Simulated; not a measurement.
# Y2ClO2F (built on the sites of a database entry of YOF), mode at q = (0, -0.5, 0) of 131.3i cm⁻¹, pattern of space group no. 25: energy from the parent against largest atomic shift, fitted and tested on a withheld row

System: Y2ClO2F (built on the sites of a database entry of YOF), mode at q = (0, -0.5, 0) of 131.3i cm⁻¹, pattern of space group no. 25, 4 Y, 4 O, 2 F and 2 Cl in the cell. Cell as run: a = 3.968, b = 5.839, c = 7.936 Å, angles 90.0, 90.0, 90.0°, 12 atoms. From the study “Y2ClO2F (built on the sites of a database entry of YOF): following an unstable mode”.

Method: DFT PBEsol, scalar-relativistic, plane waves, PAW. Settings shared by all rows: cutoff 420 eV. Each path keeps the symmetry of its pattern, so a lower phase may lie along a pattern not tried. The q mesh stands for a supercell only 7.9 Å across, so branches between the solved wavevectors are rough. The starting cell was built on a prototype and not taken from a measurement, so the phase need not exist.

Computed values, one withheld:

```tsv
largest atomic shift (Å)	energy from the parent (meV/atom)
0	0.00
0.04	-0.20
0.08	-0.81
0.14	-2.41
0.22	-5.62
0.32	?
0.45	-16.33
0.6	-16.75
```

Choose a law, fit it, and give the withheld energy from the parent (largest atomic shift = 0.32 Å).

**Law.** Measured from the parent, where it is zero, the energy is expanded in even powers of the amplitude, as for a mode whose two signs are alike. In symbols, E = c2 u² + c4 u⁴ + c6 u⁶, with energy from the parent in meV/atom.

**Fit.** Least squares on 6 rows gives c2 = -127.689, c4 = 241.182 and c6 = -43.7066.

```tsv
largest atomic shift (Å)	computed	fit	computed − fit
0.04	-0.20	-0.204	0.004
0.08	-0.81	-0.807	-0.003
0.14	-2.41	-2.410	0.000
0.22	-5.62	-5.620	0.000
0.45	-16.33	-16.330	0.000
0.6	-16.75	-16.750	0.000
```

The quadratic term is negative, so the parent is unstable along this mode; the fit's minimum lies at u = 0.536 Å, 17.8 meV/atom down.

**Prediction.** At largest atomic shift = 0.32 Å the law predicts -10.593 meV/atom. The computed value is -10.60 meV/atom, within one unit of its last digit of the prediction. The row lies between fitted rows, so this is an interpolation. The miss is of the size of the rounding of the printed values.

Measured cost of this study's runs, whether or not they are used above (PBEsol, Y2ClO2F, cutoff 420 eV), all on 8 threads of Arm Neoverse V2, shared host:

| run | atoms | k-mesh | q-mesh | runs | wall time |
| --- | --- | --- | --- | --- | --- |
| SCF | 6 | 6×6×4 | – | 1 | 1.1 s |
| cell relaxation | 6 | 6×6×4 | – | 3 | 2.6 to 8 s each |
| DFPT phonons | 6 | 6×6×4 | – | 1 | 44 s |
| DFPT phonons | 6 | 6×6×4 | 2×2×2 | 1 | 2.1 min |
| SCF | 12 | 4×4×4 | – | 8 | 2.3 to 2.5 s each |
| cell relaxation | 12 | 4×4×4 | – | 1 | 34 s |
| SCF | 12 | 6×4×4 | – | 8 | 4.8 to 4.9 s each |

[Logs are printed without paths, hosts, clocks, repeated set-up lines and the standing remarks that a program may print on its own settings, such as how far it seeks lower states.]

[Hosts, paths, dates, database ids (printed as entryN), source tags and the programs' standing remarks are cut or masked in the printed files.]
